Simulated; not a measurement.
# One crystal, many levels of theory: BiAs (buckled honeycomb monolayer)

Which level of theory is worth its cost for the gap of BiAs (buckled honeycomb monolayer)?

Method: density functionals, hybrids and G0W0, plane waves, PAW.

## 1. Set-up

The cell holds 2 atoms: 1 As and 1 Bi. Cell: a = 3.930 Å, b = 3.930 Å, c = 26.300 Å, α = 90.0°, β = 90.0°, γ = 120.0°. Vacuum lies along c.

The structure was relaxed with PBEsol. The runs that relaxed it are not among those shown. Spin-orbit coupling is left out unless a step names it. The Coulomb interaction is cut off across the vacuum.

## 2. PBEsol on the 6×6×1 mesh

Levels along a band path, at the cheap level, show where the edges lie and whether the meshes to come will hold them.

This step: DFT, PBEsol, plane waves, PAW; PAW set soft_1.

input.yaml

```yaml
crystal:
  lattice:
    - [3.9304314177, 0.0, 0.0]
    - [-1.9652157088, 3.4038534556, 0.0]
    - [0.0, 0.0, 26.3]
  atoms:
    - { symbol: As, position: [0.3333333333, 0.6666666667, 0.4706278333] }
    - { symbol: Bi, position: [0.6666666667, 0.3333333333, 0.5293721667] }
  periodic: [true, true, false]
kpoints:
  mp_grid: { grid: [6, 6, 1] }
  band_path:
    path:
      - [0, 0, 0]
      - [0.5, 0, 0]
      - [0.3333333333333, 0.3333333333333, 0]
      - [0, 0, 0]
    npoints: 10
hamiltonian:
  xc: pbesol
  pseudopotentials: { kind: paw, paw: { folder: soft_1 }, xc_functional: pbe }
scf:
  occupations: { method: fermi_dirac, width: 0.02 }
  n_extra_bands: 4
output:
  eigenvalues: true
  forces: true
  stress: true
  write_density: true
  write_potential: true
  elf: true
  volumetric_format: npy
```

Started as:

```sh
> dft run input.yaml --threads 4 --pin off --max-ram 17510MiB --backend cpu --events-out ev --progress --plain --runs-dir out
```

Numbers of over 12 decimals in the logs are rounded to 6 here.

Log:

```text
scf.n_extra_bands = 4 over 15 filled bands (N_el = 30.0): the run solves 19 bands
Engine: dft, x86_64-unknown-linux-gnu
Pseudopotentials: kind: paw
Pseudopotential: As, paw, valence charge 15, recommended cutoff 420 eV (normal), soft_1/As.paw
Pseudopotential: Bi, paw, valence charge 15, recommended cutoff 420 eV (normal), soft_1/Bi.paw
Functional definition: PBEsol
  exchange = pbesol_x
  correlation = pbesol_c
Crystal: 2 atoms, lattice volume = 351.858 Å³
Basis set: ecut = 420 eV, 6951 PW (Γ), exchange–correlation on 54×54×360 points (8 copies of the dense FFT grid, shifted against one another)
Bands: 19, of which v1, the nominal top of the filled ones, is band 15 counted from 1 (14 counted from 0)
Symmetry: 6 space group operations
Space group: P3m1 (ITA 156), of the structure as read, at distance tolerance 7.1e-5 Å
k-points: 7 of 36 (time reversal used)
Non-local potential: As, projectors of the file, l = 0: 2, l = 1: 2, l = 2: 3, l = 3: 1
Non-local potential: Bi, projectors of the file, l = 0: 2, l = 1: 2, l = 2: 2, l = 3: 1
PAW form: soft (Blöchl's): semilocal exchange-correlation on the pseudo side does not see the compensation charge
PAW frozen core: As, regenerated for the run's functional, and the local potential with it (the file was generated under x = pbe(κ = 0.804, μ = 0.219515), c = pbe(β = 0.066725))
PAW frozen core: Bi, regenerated for the run's functional, and the local potential with it (the file was generated under x = pbe(κ = 0.804, μ = 0.219515), c = pbe(β = 0.066725))
PAW one-centre angular grid: As, 590 points (default); XC on 64 Gauss nodes
PAW one-centre angular grid: Bi, 590 points (default); XC on 64 Gauss nodes
Initial density: superposition of atomic densities (neutral atoms: chi_scale 0, normalization atom)
Initial wavefunctions: pseudopotential atomic-orbital guess
Functional: x = pbesol(κ = 0.804, μ = 0.123457), c = pbesol(β = 0.046)
SCF iter   1: F=—  HF=-17057.313429 eV  |F-HF|=—  |Δ(HF+E_count)|=         —  Δρ=1.10e-2  dr2=1.63e0  ethr=3.10e-3  ⟨swp⟩=13.6  Hψ=1126  notcnv=0
preconditioner: auto → none  [insulator: Δε(μ)=1.420 eV  Ē_g=9.041 eV  σ=0.020 eV  W_gap=1.00  n_scr=14 (ndim 8)  ℏωp=6.3 eV  f_vac=0.769  D(μ)=0.00/eV (n_scr^D=0)  ε∞_Penn≈1.5]
SCF iter   2: F=—  HF=-17058.738603 eV  |F-HF|=—  |Δ(HF+E_count)|=    1.43e0  Δρ=1.88e-2  dr2=1.63e1  ethr=3.10e-3  ⟨swp⟩=5.4  Hψ=388  notcnv=0  recentre
SCF iter   3: F=—  HF=-17057.143208 eV  |F-HF|=—  |Δ(HF+E_count)|=    1.60e0  Δρ=6.87e-3  dr2=4.49e-1  ethr=3.10e-3  ⟨swp⟩=4.6  Hψ=458  notcnv=0
SCF iter   4: F=—  HF=-17057.082773 eV  |F-HF|=—  |Δ(HF+E_count)|=   6.04e-2  Δρ=3.31e-3  dr2=3.16e-2  ethr=1.50e-3  ⟨swp⟩=3.0  Hψ=211  notcnv=0
SCF iter   5: F=—  HF=-17057.076843 eV  |F-HF|=—  |Δ(HF+E_count)|=   5.93e-3  Δρ=3.90e-4  dr2=2.29e-3  ethr=1.05e-4  ⟨swp⟩=4.4  Hψ=272  notcnv=0
SCF iter   6: F=—  HF=-17057.076432 eV  |F-HF|=—  |Δ(HF+E_count)|=   4.11e-4  Δρ=2.30e-4  dr2=8.05e-5  ethr=7.64e-6  ⟨swp⟩=3.1  Hψ=263  notcnv=0
SCF iter   7: F=—  HF=-17057.076459 eV  |F-HF|=—  |Δ(HF+E_count)|=   2.68e-5  Δρ=8.31e-5  dr2=1.13e-5  ethr=2.68e-7  ⟨swp⟩=2.7  Hψ=272  notcnv=0
SCF iter   8: F=—  HF=-17057.076463 eV  |F-HF|=—  |Δ(HF+E_count)|=   4.13e-6  Δρ=1.32e-5  dr2=6.93e-7  ethr=3.76e-8  ⟨swp⟩=2.9  Hψ=241  notcnv=0
SCF iter   9: F=—  HF=-17057.076463 eV  |F-HF|=—  |Δ(HF+E_count)|=   3.33e-8  Δρ=3.77e-6  dr2=1.02e-7  ethr=3.33e-10  ⟨swp⟩=18.9  Hψ=1308  notcnv=0
SCF iter  10: F=-17057.076463 eV  HF=-17057.076463 eV  |F-HF|=2.44e-10  |Δ(HF+E_count)|=   6.74e-9  Δρ=5.51e-7  dr2=1.54e-9  ethr=3.33e-10  ⟨swp⟩=11.6  Hψ=903  notcnv=0
SCF 1 converged in 10 iterations: F = -17057.076463 eV  dr2 = 1.54e-9
[...]
NSCF: frozen V_eff on 31 k-points
SCF converged after 10 iterations
Free energy (F): -17057.076463 eV
Harris-Foulkes:  -17057.076463 eV  (|F-HF|=2.44e-10)
Internal energy: -17057.076463 eV  (E = F + TS)
E sigma→0 (E₀):  -17057.076463 eV
Fermi energy:    -4.203141 eV
--- Per-component energies (eV) ---
  E_band       = -768.431548
  E_kinetic    = 350.995886
  E_local      = -37045.641732  (includes V_loc(G=0)·N_el)
  E_nonlocal   = 18.478308
  E_hartree    = 18259.933583
  E_xc         = -218.948672
  E_vxc        = -202.698647  (∫ρ·V_xc dr)
  E_paw        = -12480.953305  (= ΣΔE_a)
  E_vpaw       = -409.434793  (= ΣTr[D̂ρ^β])
  E_aug_tail   = 0.000205  (compensation charges beyond the density's cutoff)
  E_ewald      = 14058.003040
  E_core_change = 1.056224  (= ΣΔE_core)
  E_smearing   = -0.000000  (= −TS)
  E_closure    = -0.000000  (closes the sum)
  Σ components = -17057.076463   (vs F -17057.076463, Δ=0.00e0)
--- Forces (eV/Å), atoms counted from 1 ---
  atom   1  As    -0.00000000     0.00000000    -0.00426026
  atom   2  Bi     0.00000000     0.00000000     0.00426252
  max |Σ_I F_I| component: 2.26e-6 eV/Å
--- 2D stress c σ (N/m, compression-positive) ---
        0.009783      -0.000000       0.000000
       -0.000000       0.009783       0.000000
        0.000000       0.000000       0.000000
  P = ½ c Tr σ = 0.0098 N/m
--- Band table (eV; the first three rows and the last of 7) ---
  k-point 0: bands = [... 11 lower, -12.5389, -5.4841, -4.7689, -4.7689, -3.6510, -1.4671, -1.4671, -0.7593]
  k-point 1: bands = [... 11 lower, -12.5989, -6.7059, -5.3841, -5.3180, -3.0379, -1.5828 (-1.5828°), -1.0388, -0.3206]
  k-point 2: bands = [... 11 lower, -13.1745, -8.0513, -6.0885, -5.7855, -3.5323, -1.5205, -0.7854, 0.4917]
  k-point 6: bands = [... 11 lower, -14.5921, -8.5582, -6.8718, -6.7284, -3.1695, -1.3249, -0.7135, 2.2115]
  ° read free of the cell's end (the report's vacuum.weakly_bound_levels)
```

Elapsed: 2.1 s, on 4 threads of Intel Xeon 6975P-C (Granite Rapids), shared host; peak memory 0.63 GiB; 7.3 s of CPU time.

This step gave:

```yaml
filled_bands: 15
gap: 1.118 eV
valence_top_at: Γ
conduction_bottom_at: Γ
least_direct_gap: 1.118 eV
cell_height: 26.3 Å
thickness_between_outer_atoms: 1.545 Å
ionisation_potential_top_face: 4.297 eV
electron_affinity_top_face: 3.179 eV
```

The gap is direct, at Γ.

## 3. PBEsol+SOC on the 6×6×1 mesh

Spin-orbit coupling can split or shift the edges; a non-collinear run measures by how much.

This step: DFT, PBEsol with spin-orbit coupling, plane waves, PAW; PAW set soft_1.

input.yaml, as its differences from that of step 2:

```diff
@@ -20,6 +20,9 @@
   xc: pbesol
-  pseudopotentials: { kind: paw, paw: { folder: soft_1 }, xc_functional: pbe }
+  pseudopotentials: { kind: paw_fr, paw: { folder: soft_1 }, xc_functional: pbe }
 scf:
   occupations: { method: fermi_dirac, width: 0.02 }
-  n_extra_bands: 4
+  n_extra_bands: 8
+magnetization:
+  noncollinear: true
+  spin_orbit: true
 output:
```

Log:

```text
[...]
non-collinear run that drives no moment, with spin-orbit: no starting moment large enough to seed its density (crystal.atoms[].spin), no starting occupations that ask for one, no magnetisation constraint and no magnetic field, so the semilocal B_xc is pinned to zero
Crystal: 2 atoms, lattice volume = 351.858 Å³
Basis set: ecut = 420 eV, 6951 PW (Γ), exchange–correlation on 54×54×360 points (8 copies of the dense FFT grid, shifted against one another)
Bands: 38, of which v1, the nominal top of the filled ones, is band 30 counted from 1 (29 counted from 0)
Symmetry: 6 space group operations + 6 with time reversal
[...]
k-points: 7 of 36 (time reversal used)
Projection manifold: j_resolved (fully-relativistic pseudo-atomic orbitals)
[...]
--- Forces (eV/Å), atoms counted from 1 ---
  atom   1  As     0.00000000    -0.00000000    -0.04940461
  atom   2  Bi     0.00000000     0.00000000     0.04941144
  max |Σ_I F_I| component: 6.83e-6 eV/Å
--- 2D stress c σ (N/m, compression-positive) ---
        0.192644      -0.000000       0.000000
       -0.000000       0.192644       0.000000
        0.000000       0.000000       0.000000
  P = ½ c Tr σ = 0.1926 N/m
--- Band table (eV; the first three rows and the last of 7) ---
  k-point 0: bands = [... 26 lower, -4.8708, -4.8708, -4.4489, -4.4489, -3.6906, -3.6906, -2.0240 (-2.0240°), -2.0240 (-2.0240°), ... 4 higher]
  k-point 1: bands = [... 26 lower, -5.8709, -5.4824, -5.0395, -5.0348, -3.1691, -3.0201, -2.0215 (-2.0215°), -1.4025 (-1.4025°), ... 4 higher]
  k-point 2: bands = [... 26 lower, -6.5514, -6.1538, -5.6040, -5.5177, -3.6767, -3.3538, -1.8430, -1.3105, ... 4 higher]
  k-point 6: bands = [... 26 lower, -7.4437, -6.6251, -6.6177, -6.5537, -3.3610, -2.9483, -1.6797, -1.0578, ... 4 higher]
  ° read free of the cell's end (the report's vacuum.weakly_bound_levels)
[key lines of the parts left out:]
SCF converged after 9 iterations
Magnetization: |M| = 0.0000 μB,  M = (+0.0000, +0.0000, +0.0000) μB
Free energy (F): -17098.089151 eV
Fermi energy:    -4.078906 eV
```

It took 10 s on 4 threads; peak memory 1.4 GiB; 39 s of CPU time.

This step gave:

```
filled bands                    : 30
gap                             : 0.7480 eV
valence top at                  : Γ
conduction bottom at            : k = (0.300, 0.000, 0.000)
least direct gap                : 0.7584 eV
cell height                     : 26.3 Å
thickness between outer atoms   : 1.545 Å
ionisation potential (top face) : 3.983 eV
electron affinity (top face)    : 3.235 eV
```

The gap stands −0.37 eV against PBEsol, and the conduction bottom moves to (0.300, 0.000, 0.000).

## 4. r2SCAN on the 6×6×1 mesh

The meta-GGA depends on the orbitals through the kinetic-energy density, which usually opens the gap somewhat.

This step: DFT, r2SCAN, plane waves, PAW; PAW set soft_1.

input.yaml, the sections that differ from step 3:

```yaml
kpoints:
  mp_grid: { grid: [6, 6, 1] }
  band_path:
    path: [[0.0, 0.0, 0.0], [0.5, 0.0, 0.0], [0.3333333333, 0.3333333333, 0.0]]
    npoints: 1
hamiltonian:
  xc: r2scan
  pseudopotentials: { kind: paw, paw: { folder: soft_1 } }
scf:
  occupations: { method: fixed }
  n_extra_bands: 4
# crystal, output: as in step 3
# magnetization: removed
```

Log:

```text
[...]
Crystal: 2 atoms, lattice volume = 351.858 Å³
Basis set: ecut = 500 eV, 8945 PW (Γ), exchange–correlation on 120×120×768 points (64 copies of the dense FFT grid, shifted against one another)
Bands: 19, of which v1, the nominal top of the filled ones, is band 15 counted from 1 (14 counted from 0)
Symmetry: 6 space group operations
[...]
k-point 1: bands = [... 11 lower, -12.9419, -6.8857, -5.5594, -5.5115, -2.8946, -1.3783 (-1.3783°), -0.9532, -0.1364]
  k-point 2: bands = [... 11 lower, -13.5511, -8.2905, -6.3115, -5.9601, -3.4037, -1.3114, -0.6735, 0.7372]
  k-point 6: bands = [... 11 lower, -15.1032, -8.7946, -7.0810, -6.9553, -3.0547, -1.1356, -0.5383, 2.5931]
  ° read free of the cell's end (the report's vacuum.weakly_bound_levels)
[key lines of the parts left out:]
SCF converged after 9 iterations
Free energy (F): -17277.685552 eV
Fermi energy:    -4.946471 eV
P = ½ c Tr σ = 0.4752 N/m
```

Wall time 3.5 s (4 threads); peak memory 1.2 GiB; 13 s of CPU time.

This step gave:

| Quantity | Value |
| --- | --- |
| gap | 1.517 eV |
| valence top at | Γ |
| conduction bottom at | Γ |
| least direct gap | 1.517 eV |
| ionisation potential (top face) | 4.404 eV |
| electron affinity (top face) | 2.886 eV |

The gap stands +0.40 eV against PBEsol.

## 5. HSE06 on the 3×3×1 mesh

The screened hybrid is the usual rung above semilocal functionals: a quarter of exact exchange, cut off beyond a few ångström.

This step: DFT, HSE06, plane waves, PAW; PAW set soft_1.

input.yaml, as its differences from that of step 4:

```diff
@@ -10,3 +10,3 @@
 kpoints:
-  mp_grid: { grid: [6, 6, 1] }
+  mp_grid: { grid: [3, 3, 1] }
   band_path:
@@ -15,3 +15,3 @@
 hamiltonian:
-  xc: r2scan
+  xc: hse06
   pseudopotentials: { kind: paw, paw: { folder: soft_1 } }
@@ -20,6 +20,5 @@
   n_extra_bands: 4
+  convergence: { dr2_threshold: 1.0e-10 }
 output:
   eigenvalues: true
-  forces: true
-  stress: true
   write_density: true
```

Log:

```text
[...]
davidson cushion auto → on  (no smearing: the cushion is to keep the highest requested band from converging to the state above it; pin scf.eigensolver.cushion to override)
Crystal: 2 atoms, lattice volume = 351.858 Å³
Basis set: ecut = 420 eV, 6951 PW (Γ)
Bands: 19, of which v1, the nominal top of the filled ones, is band 15 counted from 1 (14 counted from 0)
Symmetry: 6 space group operations
[...]
k-points: 3 of 9 (time reversal used)
[...]
Internal energy: -17259.492610 eV  (E = F + TS)
E sigma→0 (E₀):  -17259.492610 eV
Fermi energy:    -4.915990 eV
[...]
--- Band table (eV) ---
  k-point 0: bands = [... 11 lower, -13.2280, -5.6093, -4.9160, -4.9160, -3.0706, -0.8880, -0.8880, -0.7289]
  k-point 1: bands = [... 11 lower, -13.9201, -8.4341, -6.3455, -5.9612, -3.0613, -0.9554, -0.1519, 0.5921]
  k-point 2: bands = [... 11 lower, -15.6065, -8.9603, -7.1806, -7.0094, -2.6972, -0.7422, -0.1058, 2.5283]
  the weakly bound empty levels are not read free of the cell's end (exact_exchange)
[key lines of the parts left out:]
Free energy (F): -17259.492610 eV
```

Run time: 12 s. Hardware: 4 threads; peak memory 1 GiB.

This step gave:

- gap: 1.845 eV
- valence top at: Γ
- conduction bottom at: Γ
- least direct gap: 1.845 eV
- ionisation potential (top face): 4.400 eV
- electron affinity (top face): 2.554 eV

The gap stands +0.73 eV against PBEsol.

## 6. PBE0 on the 3×3×1 mesh

PBE0 keeps its quarter of exact exchange at all distances, which suits crystals with ε∞ near 4 best.

This step: DFT, PBE0, plane waves, PAW; PAW set soft_1.

input.yaml, the sections that differ from step 5:

```yaml
hamiltonian:
  xc: pbe0
  pseudopotentials: { kind: paw, paw: { folder: soft_1 } }
scf:
  occupations: { method: fixed }
  n_extra_bands: 4
output:
  eigenvalues: true
# crystal, kpoints: as in step 5
```

Log:

```text
[...]
Crystal: 2 atoms, lattice volume = 351.858 Å³
Basis set: ecut = 420 eV, 6951 PW (Γ)
Bands: 19, of which v1, the nominal top of the filled ones, is band 15 counted from 1 (14 counted from 0)
Symmetry: 6 space group operations
[...]
k-points: 3 of 9 (time reversal used)
[...]
Internal energy: -17256.359076 eV  (E = F + TS)
E sigma→0 (E₀):  -17256.359076 eV
Fermi energy:    -5.271072 eV
[...]
--- Band table (eV) ---
  k-point 0: bands = [... 11 lower, -13.6451, -5.9482, -5.2711, -5.2711, -2.7284, -0.5457, -0.5281, -0.5281]
  k-point 1: bands = [... 11 lower, -14.3341, -8.8237, -6.7136, -6.3196, -2.7218, -0.5989, 0.2159, 0.8130]
  k-point 2: bands = [... 11 lower, -16.0353, -9.3508, -7.5582, -7.3820, -2.3576, -0.3785, 0.2634, 2.8559]
  the weakly bound empty levels are not read free of the cell's end (exact_exchange)
[key lines of the parts left out:]
Free energy (F): -17256.359076 eV
```

Run time: 11 s. Hardware: 4 threads; peak memory 1 GiB.

Numbers from this step:

```yaml
gap: 2.543 eV
valence_top_at: Γ
conduction_bottom_at: Γ
least_direct_gap: 2.543 eV
ionisation_potential_top_face: 4.753 eV
electron_affinity_top_face: 2.211 eV
```

The gap stands +1.42 eV against PBEsol.

(Continued in part 2 of 2.)

[Paths, hosts, dates, memory and timing lines, banners, echoed tables and standing remarks are left out of the program output.]

[Logs are printed without paths, hosts, clocks, repeated set-up lines and the standing remarks that a program may print on its own settings, such as how far it seeks lower states.]

[Runs of the session that timed out or met a known fault of the program may be left out.]

[Cells called generated may have been cut or substituted from an entry of the Crystallography Open Database or the Materials Project.]

[Hosts, paths, dates, database ids (printed as entryN), source tags and the programs' standing remarks are cut or masked in the printed files.]
